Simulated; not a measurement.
Records of electronic-structure calculations.

```json
{"subject": "Simulated STM of Au(110)-(3x1)-Cu surface alloy", "lattice_ang": [[4.08, 0.0, 0.0], [0.0, 8.655, 0.0], [0.0, 0.0, 23.07]], "atoms": [["Au", 0.0, 0.0, 0.3684], ["Au", 0.0, 0.3333, 0.3684], ["Au", 0.0, 0.6667, 0.3684], ["Au", 0.5, 0.1667, 0.431], ["Au", 0.5, 0.5, 0.431], ["Au", 0.5, 0.8333, 0.431], ["Au", 0.0, 0.9998, 0.4952], ["Au", 0.0, 0.3336, 0.4952], ["Au", 0.0, 0.6667, 0.4951], ["Au", 0.5, 0.1667, 0.5627], ["Au", 0.5, 0.5044, 0.565], ["Au", 0.5, 0.829, 0.565], ["Au", 1.0, 0.9956, 0.6192], ["Au", 1.0, 0.3377, 0.6192], ["Cu", 0.0, 0.6667, 0.6084]], "method": "plane-wave DFT, PBE-D3(BJ), built-in PAW; Tersoff-Hamann images (and 1 further level or step)", "program": "unnamed code", "settings_of_one_run": "cutoff 420 eV, 14×8×1 k-mesh, Fermi-Dirac occupations, smearing width 0.05 eV, surface Au(110)-(3x1)-Cu surface alloy, biases (-0.1, -0.5, -1, 0.1, 0.5, 1) V, heights (3.5) Å, PAW set soft 2", "cost": "4 runs, 9.2 min in all on 4 threads of Intel Xeon Platinum 8375C at 2.90GHz (Ice Lake), shared host (the runs of this entry)", "notes": "The program’s warnings: xc potential rough in thin density. Windows of 0.1 eV or less hold few states of the mesh, so their images are sensitive to sampling. The in-plane cell was held at the value typed in, not relaxed. Spin-orbit coupling is left out, which matters for the bands of elements this heavy.", "results": {"work_function": "4.80 eV", "filled_states_sample_bias_minus_0p1_v_setpoint_the_mean_density_at_3p5_a": "corrugation 0.60 Å, highest over Au", "filled_states_sample_bias_minus_0p5_v_setpoint_the_mean_density_at_3p5_a": "corrugation 0.52 Å, highest over Au", "filled_states_sample_bias_minus_1_v_setpoint_the_mean_density_at_3p5_a": "corrugation 0.44 Å, highest over Au", "empty_states_sample_bias_plus_0p1_v_setpoint_the_mean_density_at_3p5_a": "corrugation 0.53 Å, highest over Au", "empty_states_sample_bias_plus_0p5_v_setpoint_the_mean_density_at_3p5_a": "corrugation 0.70 Å, highest over Au", "empty_states_sample_bias_plus_1_v_setpoint_the_mean_density_at_3p5_a": "corrugation 0.54 Å, highest over Au"}}
```

[Logs are printed without paths, hosts, clocks, repeated set-up lines and the standing remarks that a program may print on its own settings, such as how far it seeks lower states.]

[Hosts, paths, dates, database ids (printed as entryN), source tags and the programs' standing remarks are cut or masked in the printed files.]
